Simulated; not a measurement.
# CrCl3 monolayer in a perpendicular field, part 2 of 3

What dipole does a perpendicular field induce in the CrCl3 monolayer, and does the gap follow? A positive field points along +c.

Plane-wave DFT, PBE-D3(BJ), built-in PAW.

So far, gap on the k-mesh (eV): step 2 (relaxing the slab) 1.86.

### Step 3. Atoms held, field 0

A sawtooth potential applies the field, turning back in the middle of the vacuum. With the dipole correction the typed value is the field outside the slab. The induced dipole is small, so the SCF threshold is tight.

The cell differs from the one that the last finished run ended in (c 36.428 → 20.674 Å).

Input file input.yaml:

```yaml
crystal:
  lattice:
    - [5.9661407373, 0.0, 0.0]
    - [-2.9830703686, 5.166829441, 0.0]
    - [0.0, 0.0, 20.6742864363]
  atoms:
    - { symbol: Cl, position: [0.6452962305, 0.0, 0.4353233679], spin: -0.01 }
    - { symbol: Cl, position: [0.0, 0.6452962305, 0.4353233679], spin: -0.01 }
    - { symbol: Cl, position: [0.3547037695, 0.3547037695, 0.4353233679], spin: -0.01 }
    - { symbol: Cr, position: [0.3333333333, 0.6666666667, 0.5], spin: 2.65 }
    - { symbol: Cr, position: [0.6666666667, 0.3333333333, 0.5], spin: 2.65 }
    - { symbol: Cl, position: [0.3547037695, 0.0, 0.5646766321], spin: -0.01 }
    - { symbol: Cl, position: [0.0, 0.3547037695, 0.5646766321], spin: -0.01 }
    - { symbol: Cl, position: [0.6452962305, 0.6452962305, 0.5646766321], spin: -0.01 }
magnetization:
  spin_polarized: true
kpoints:
  mp_grid: { grid: [12, 12, 1] }
  band_path:
    path: [[0, 0, 0], [0.5, 0, 0], [0.33333333, 0.33333333, 0], [0, 0, 0]]
    npoints: 16
hamiltonian:
  xc: pbe
  dispersion: d3bj
scf:
  occupations: { method: fermi_dirac, width: 0.02585 }
  convergence: { dr2_threshold: 1.0e-10 }
efield:
  axis: 3
  dipole_correction: true
  ramp_position: 0.97
  ramp_width: 0.06
  amplitude: 0
output:
  dos: { projected: true, e_range: [-6, 5] }
  write_potential: true
  write_density: true
  volumetric_format: npy
  elf: true
```

Started as:

```
> dft run input.yaml --threads 4 --pin off --max-ram 6144MiB --backend cpu --events-out ev --progress --plain --runs-dir out
```

Numbers of over 12 decimals in the logs are rounded to 6 here.

Output:

```text
[...]
Crystal: 8 atoms, lattice volume = 637.306 Å³
Basis set: ecut = 420 eV, 12333 PW (Γ)
Bands: 46, of which v1, the nominal top of the filled ones, is band 35 counted from 1 (34 counted from 0)
Symmetry: 6 space group operations
k-points: 19 of 144 (time reversal used)
[...]
Starting moments: Σ|m| = 5.36 μB on 8 of 8 sites
[...]
SCF iter   1: F=—  HF=-13241.017491 eV  |F-HF|=—  |Δ(HF+E_count)|=         —  Δρ=2.46e-2 (↑1.84e-2 ↓2.46e-2)  dr2=1.12e1  dr2_m=5.11e-1  M=6.000 μB ∫|m|=6.260 μB  β_m=1.00  ethr=3.10e-3  p=0.000 e·Å  D=2.77e-14 V/Å  ΔV_dip=-0.00 eV  dr2_dipole=6.99e-11  V_vac-E_F(+/−)=4.57/4.57 eV  ⟨swp⟩=11.6  Hψ=8548  notcnv=0
[...]
efield: sawtooth ramp at fractional position 0.9700 (set: `efield.ramp_position`, or a place that a band, a saddle search or an elastic batch's reference lends), width 0.0600; the density the first Hamiltonian is built on has a dipole p = 0.000 e·Å; the dipole correction subtracts the counter field D = 2.77e-14 V/Å, which shifts the + side's vacuum level by -0.00 eV against the − side's; the planar-averaged density in the ramp window peaks in size at 1.8e-6 e/Å³
[...]
SCF iter   2: F=—  HF=-13242.283263 eV  |F-HF|=—  |Δ(HF+E_count)|=    1.27e0  Δρ=9.98e-3 (↑7.71e-3 ↓9.98e-3)  dr2=8.82e-1  dr2_m=2.17e-1  M=6.000 μB ∫|m|=6.515 μB  β_m=0.36  ethr=3.10e-3  p=-0.000 e·Å  D=-9.72e-7 V/Å  ΔV_dip=0.00 eV  dr2_dipole=5.88e-15  V_vac-E_F(+/−)=5.52/5.52 eV  ⟨swp⟩=3.0  Hψ=4026  notcnv=0  defer=143
density mixer auto → msr1: gapped (density of states about μ 0.18 of a free-electron gas's, 66 screened modes)
SCF iter   3: F=—  HF=-13242.848208 eV  |F-HF|=—  |Δ(HF+E_count)|=   5.65e-1  Δρ=5.50e-3 (↑4.44e-3 ↓5.50e-3)  dr2=2.11e-1  dr2_m=6.70e-2  M=6.000 μB ∫|m|=6.562 μB  β_m=0.56  ethr=1.26e-3  p=-0.000 e·Å  D=-9.12e-7 V/Å  ΔV_dip=0.00 eV  dr2_dipole=1.11e-11  V_vac-E_F(+/−)=5.64/5.64 eV  ⟨swp⟩=2.5  Hψ=3070  notcnv=0  defer=152
[...]
SCF iter  13: F=-13243.105027 eV  HF=-13243.105027 eV  |F-HF|=7.28e-12  |Δ(HF+E_count)|=  7.28e-12  Δρ=2.18e-8 (↑2.18e-8 ↓9.42e-9)  dr2=8.60e-12  dr2_m=4.02e-13  M=6.000 μB ∫|m|=6.545 μB  ethr=1.00e-12  p=-0.000 e·Å  D=-3.95e-8 V/Å  ΔV_dip=0.00 eV  dr2_dipole=1.35e-13  V_vac-E_F(+/−)=5.73/5.73 eV  ⟨swp⟩=13.7  Hψ=6436  notcnv=0
SCF 1 converged in 13 iterations: F = -13243.105027 eV  dr2 = 8.60e-12
[...]
NSCF: frozen V_eff on 49 k-points
efield: sawtooth ramp at fractional position 0.9700 (kept from the solve that this one continues, or follows in the run), width 0.0600; the density the first Hamiltonian is built on has a dipole p = -0.000 e·Å; the dipole correction subtracts the counter field D = -3.95e-8 V/Å, which shifts the + side's vacuum level by +0.00 eV against the − side's; the planar-averaged density in the ramp window peaks in size at 1.2e-6 e/Å³
SCF converged after 13 iterations
Magnetization: 6.0000 μB (38.0000 up, 32.0000 down)
Absolute magnetization: 6.5400 μB (∫|ρ↑−ρ↓|, with the PAW one-centre terms)
[...]
Per-site moments (μB) at R_I (Å): [(-0.0072151, 0.967893), (-0.0072151, 0.967893), (-0.0072151, 0.967893), (2.645828, 0.967893), (2.645828, 0.967893), (-0.00721511, 0.967893), (-0.00721511, 0.967893), (-0.00721511, 0.967893)]
Free energy (F): -13243.105027 eV
[...]
Internal energy: -13243.105027 eV  (E = F + TS)
E sigma→0 (E₀):  -13243.105027 eV
Fermi energy:    -2.703052 eV
Dipole field:    D = 0.000000 V/Å  (p = 0.000001 e·Å, saw-weighted, corrected)
Work function:   Φ+ = 5.7350 eV   Φ− = 5.7350 eV
Levels:          The Fermi level and band energies are counted from a zero that moves with the ramp; work functions are not
[...]
--- Band table (eV; the first three rows and the last of 38) ---
  k-point 0 ↑: bands = [... 31 lower, -4.9088, -4.3769, -4.0780, -4.0780, -3.9777, -3.7922, -3.7922, -1.7219, ... 7 higher]
  k-point 1 ↑: bands = [... 31 lower, -4.9394, -4.3617, -4.0718, -4.0619, -3.9523, -3.7926, -3.7796, -1.7231, ... 7 higher]
  k-point 2 ↑: bands = [... 31 lower, -4.9995, -4.3303, -4.0811, -4.0382, -3.8933, -3.7929, -3.7418, -1.7254, ... 7 higher]
  k-point 18 ↓: bands = [... 31 lower, -5.0618, -1.4918, -1.4918, -1.2579, -1.1335, -0.8665, -0.8665, -0.3865, ... 7 higher]
```

Wall time 53 s (4 threads of Intel Xeon Platinum 8375C at 2.90GHz (Ice Lake), shared host); peak memory 1.9 GiB.

This step gave:

```yaml
gap_on_the_k_mesh: 1.850 eV
dipole_along_the_normal: 8.34e-7 e·Å
gap_along_the_path: 1.848 eV
ionisation_energy_upper_face: 6.643 eV
electron_affinity_upper_face: 4.795 eV
gap_the_smaller_of_path_and_mesh: 1.848 eV
```

Running mean over a fixed 2.7 Å (it still follows the layers) of the planar mean; the ramp of the sawtooth is left out. Table of electron's electrostatic potential energy less the Fermi level by z:

z (Å), electron's electrostatic potential energy less the Fermi level (eV) and a bar from the least value:
```
      3.0       5.73 ##############################
      3.5       5.73 ##############################
      4.0       5.73 ##############################
      4.5       5.73 ##############################
      5.0       5.73 ##############################
      5.5       5.73 ##############################
      6.0       5.72 ##############################
      6.5       5.63 ##############################
      7.0       5.17 ############################
      7.5       3.52 ########################
      8.0       1.28 #################
      8.5      -0.54 ############
      9.0      -2.28 #######
      9.5      -3.84 ###
     10.0      -4.64 
     10.5      -4.74 
     11.0      -4.22 ##
     11.5      -2.88 #####
     12.0      -1.13 ##########
     12.5       0.59 ###############
     13.0       2.73 #####################
     13.5       4.75 ###########################
     14.0       5.55 #############################
     14.5       5.70 ##############################
     15.0       5.73 ##############################
     15.5       5.73 ##############################
     16.0       5.73 ##############################
     16.5       5.73 ##############################
     17.0       5.73 ##############################
     17.5       5.73 ##############################
```

The density of states has structure finer than the step of the table below, so its rows give means over 0.25 eV, whole bins alone (the curve runs from -6 to 2.93 eV). Peaks (eV: height): total -5.720: 25.7, -4.730: 23.7, -4.400: 36.6, 0.950: 25.7, 1.000: 58.6, 1.830: 23.9, 2.380: 29.2; up -5.120: 21.5, -4.730: 19.4, -2.750: 15.6, -1.340: 18.7, -1.070: 14.7, 0.950: 25.7, 1.000: 58.6; down -5.720: 25.2, -4.900: 17.9, -4.400: 33.5, 1.220: 21.0, 1.830: 23.9, 2.240: 22.7, 2.380: 29.2.

Table of density of states by energy, zero at the Fermi level of the run, which the smearing sets inside the gap; means over each step; values in states/eV a cell:

```csv
energy (eV),total,up,down
-5.75,4.45,0.804,3.65
-5.50,4.97,4.09,0.883
-5.25,8.87,5.10,3.77
-5.00,13.5,6.96,6.55
-4.75,12.7,7.05,5.62
-4.50,12.8,4.97,7.80
-4.25,6.74,2.54,4.20
-4.00,7.02,3.49,3.54
-3.75,7.31,3.69,3.62
-3.50,8.22,3.72,4.49
-3.25,9.53,4.71,4.81
-3.00,11.0,5.31,5.68
-2.75,11.7,5.94,5.73
-2.50,11.2,6.41,4.78
-2.25,7.37,1.89,5.47
-2.00,0.0466,0,0.0466
-1.75,1.61,1.61,0
-1.50,5.81,5.81,0
-1.25,5.91,5.91,0
-1.00,6.87,6.87,0
-0.75,0,0,0
-0.50,0,0,0
-0.25,0,0,0
0.00,0,0,0
0.25,0,0,0
0.50,0,0,0
0.75,0,0,0
1.00,15.3,15.3,0
1.25,10.2,2.84,7.35
1.50,7.22,0,7.22
1.75,9.37,0,9.37
2.00,0.00201,0,0.00201
2.25,8.85,0,8.85
2.50,5.32,0,5.32
2.75,0,0,0
```

Projected DOS per atom over height of the atomic layer and energy from the Fermi level. Layers: Cl3 Cr2 Cl3 from below.

Ten even steps from '_' (0.00 states/eV) to '@' (4.36 states/eV), each cell a mean:
```
______
..##..
__==__
__**__
..@@..
______
______
______
______
__++__
__==__
__::__
..__..
==..==
--__--
--..--
::..::
......
------
==::==
......
..__..
```
Columns: height of the atomic layer (Å) from 9 to 11.7; rows upwards: energy from the Fermi level (eV) from -5.96 to 2.86.

Projected DOS per atom, spin up over height of the atomic layer and energy from the Fermi level. Layers: Cl3 Cr2 Cl3 from below.

Values in states/eV, 22 rows by 3 columns, each cell a mean:
```
0.00 0.00 0.00
0.00 0.00 0.00
0.00 0.00 0.00
0.00 0.00 0.00
0.64 2.90 0.64
0.00 0.00 0.00
0.00 0.00 0.00
0.00 0.00 0.00
0.00 0.00 0.00
0.38 2.21 0.38
0.28 2.10 0.28
0.05 0.88 0.05
0.16 0.05 0.16
0.94 0.35 0.94
0.76 0.28 0.76
0.65 0.38 0.65
0.57 0.48 0.57
0.28 0.27 0.28
0.75 0.92 0.75
1.09 0.84 1.09
0.41 0.32 0.41
0.35 0.25 0.35
```
Columns: height of the atomic layer (Å) from 9 to 11.7; rows upwards: energy from the Fermi level (eV) from -5.96 to 2.86.

Projected DOS per atom, spin down over height of the atomic layer and energy from the Fermi level. Layers: Cl3 Cr2 Cl3 from below.

Ten even steps from '_' (0.00 states/eV) to '@' (3.46 states/eV), each cell a mean:
```
______
..@@..
__**__
__%%__
__==__
______
______
______
______
______
______
______
..__..
::__::
::__::
..__..
..__..
......
::..::
::__::
______
______
```
Columns: height of the atomic layer (Å) from 9 to 11.7; rows upwards: energy from the Fermi level (eV) from -5.96 to 2.86.

Deep bands are left out, so band numbers here count from the lowest band kept and differ from the log's. The electronic bands at the labelled points (eV, zero at the Fermi level of the run, which the smearing sets inside the gap; # counts the bands kept):

```csv
point,up #24,up #25,up #26,up #27,down #19,down #20,down #21,down #22
Γ,-1.09,0.98,0.98,1.20,1.40,1.40,1.48,1.52
halfway,-0.99,0.98,1.00,1.03,1.28,1.38,1.50,1.67
M,-0.91,0.95,1.02,1.05,1.16,1.23,1.54,1.62
halfway,-0.96,0.96,1.00,1.04,1.19,1.21,1.52,1.56
K,-1.04,0.96,1.02,1.02,1.21,1.21,1.45,1.57
halfway,-0.99,0.95,1.02,1.03,1.29,1.32,1.51,1.63
Γ,-1.09,0.98,0.98,1.20,1.40,1.40,1.48,1.52
```

Spin density in the ca plane at fractional y = 0.333, with atoms of Cl and Cr within 0.2 Å of it.

Values in e/Å³, 9 rows by 16 columns, each cell a mean:
```
0.0 0.0 0.0 0.0 0.0 0.0 0.0 0.0 0.0 0.0 0.0 0.0 0.0 0.0 0.0 0.0
0.0 0.0 0.0 0.0 0.0 0.0 0.0 0.0 0.3 0.1 0.0 0.0 0.0 0.0 0.0 0.0
0.0 0.0 0.0 0.0 0.0 0.0 0.0 0.0 1.7 1.0 0.0 0.0 0.0 0.0 0.0 0.0
0.0 0.0 0.0 0.0 0.0 0.0 0.0 0.0 0.9 0.8 0.0 0.0 0.0 0.0 0.0 0.0
0.0 0.0 0.0 0.0 0.0 0.0 0.0 0.0 0.1 0.1 0.0 0.0 0.0 0.0 0.0 0.0
0.0 0.0 0.0 0.0 0.0 0.0 0.0 0.0 0.0 0.0 0.0 0.0 0.0 0.0 0.0 0.0
0.0 0.0 0.0 0.0 0.0 0.0 0.0 0.0 0.0 0.0 0.0 0.0 0.0 0.0 0.0 0.0
0.0 0.0 0.0 0.0 0.0 0.0 0.0 0.0 0.0 0.0 0.0 0.0 0.0 0.0 0.0 0.0
0.0 0.0 0.0 0.0 0.0 0.0 0.0 0.0 0.0 0.0 0.0 0.0 0.0 0.0 0.0 0.0
```
Columns run along c (16.0 Å, from fractional 0.08 to 0.85 of the cell), rows up along a (6.0 Å). Atoms in or near the plane, at fractional coordinates: Cl at (0.44, 0.35), Cr at (0.50, 0.67), Cl at (0.56, 0.00).

ELF in the ca plane at fractional y = 0.333, with atoms of Cl and Cr within 0.2 Å of it. It is the smooth field of the valence electrons, not physical close to the nuclei.

Ten even steps from '0' (0.00) to '9' (0.91), each cell a mean:
```
00000000000000000000000038866998621000000000
00000000000000000000000126998997420000000000
00000000000000000000011222588864200000000000
00000000000000000000012664234321000000000000
00000000000000000000015898411000000000000000
00000000000000000000015899510000000000000000
00000000000000000012322476210000000000000000
00000000000000002467874122110000000000000000
00000000000000024799999521000000000000000000
00000000000000136899669730000000000000000000
00000000000000136898568840000000000000000000
00000000000000025899889730000000000000000000
00000000000000013578998411355431000000000000
00000000000000000245664114899875200000000000
00000000000000000000110037998997420000000000
00000000000000000000000048865998621000000000
```
Columns run along c (16.0 Å, from fractional 0.08 to 0.85 of the cell), rows up along a (6.0 Å). Atoms in or near the plane, at fractional coordinates: Cl at (0.44, 0.35), Cr at (0.50, 0.67), Cl at (0.56, 0.00).

Valence density in the ca plane at fractional y = 0.333, with atoms of Cl and Cr within 0.2 Å of it. It is the smooth field of the valence electrons, not physical close to the nuclei.

Ten steps, logarithmic in the rise over the least value, from '0' (0 e/Å³) to '9' (17 e/Å³), each cell a mean:
```
00000000000000000000000013444531000000000000
00000000000000000000000112444421000000000000
00000000000000000000011232333210000000000000
00000000000000000000113675321100000000000000
00000000000000000000015898510000000000000000
00000000000000000000015898510000000000000000
00000000000000000001123676310000000000000000
00000000000000000012232332110000000000000000
00000000000000000124443211000000000000000000
00000000000000000135444310000000000000000000
00000000000000000145344310000000000000000000
00000000000000000134454210000000000000000000
00000000000000000013332110111100000000000000
00000000000000000001111011233210000000000000
00000000000000000000000012455431000000000000
00000000000000000000000013443531000000000000
```
Columns run along c (16.0 Å, from fractional 0.08 to 0.85 of the cell), rows up along a (6.0 Å). Atoms in or near the plane, at fractional coordinates: Cl at (0.44, 0.35), Cr at (0.50, 0.67), Cl at (0.56, 0.00).

The gap is 1.85 eV, with the valence edge 6.64 eV and the conduction edge 4.80 eV under the upper vacuum level.

### Step 4. Single point, field 0.1 V/Å

input.yaml: that of step 3 with these lines changed.

```diff
@@ -32,5 +32,4 @@
   ramp_width: 0.06
-  amplitude: 0
+  amplitude: 0.1
 output:
-  dos: { projected: true, e_range: [-6, 5] }
   write_potential: true
@@ -38,2 +37 @@
   volumetric_format: npy
-  elf: true
```

Output:

```text
[...]
Crystal: 8 atoms, lattice volume = 637.306 Å³
Basis set: ecut = 420 eV, 12333 PW (Γ)
Bands: 46, of which v1, the nominal top of the filled ones, is band 35 counted from 1 (34 counted from 0)
Symmetry: 6 space group operations
k-points: 19 of 144 (time reversal used)
[...]
Starting moments: Σ|m| = 5.36 μB on 8 of 8 sites
[...]
k-point 1 ↑: bands = [... 31 lower, -4.9396, -4.3620, -4.0721, -4.0622, -3.9525, -3.7927, -3.7798, -1.7233, ... 7 higher]
  k-point 2 ↑: bands = [... 31 lower, -4.9997, -4.3306, -4.0813, -4.0385, -3.8935, -3.7930, -3.7419, -1.7257, ... 7 higher]
  k-point 18 ↓: bands = [... 31 lower, -5.0614, -1.4921, -1.4921, -1.2582, -1.1337, -0.8668, -0.8668, -0.3868, ... 7 higher]
[key lines of the parts left out:]
SCF converged after 16 iterations
Magnetization: 6.0000 μB (38.0000 up, 32.0000 down)
Free energy (F): -13243.108504 eV
Fermi energy:    -2.703264 eV
Dipole field:    D = 0.019741 V/Å  (p = 0.069529 e·Å, saw-weighted, corrected)
```

It took 51 s on 4 threads; peak memory 1.9 GiB; 3.3 min of CPU time.

The dipole is 0.0695 e·Å, and the gap 1.848 eV.

[end of part 2 of 3]

[Logs are printed without paths, hosts, clocks, repeated set-up lines and the standing remarks that a program may print on its own settings, such as how far it seeks lower states.]

[Hosts, paths, dates, database ids (printed as entryN), source tags and the programs' standing remarks are cut or masked in the printed files.]

[Maps of the electrostatic potential energy from the program leave out the sawtooth potential of an applied field or a dipole correction, so their vacuum need not be flat; planar profiles and work functions include it.]

[The density of states shown here was stored with 400 of the rows of the run's finer table, so its peaks can read low, often by over a quarter, or be missed, and its means over a window can be off by a tenth or more.]
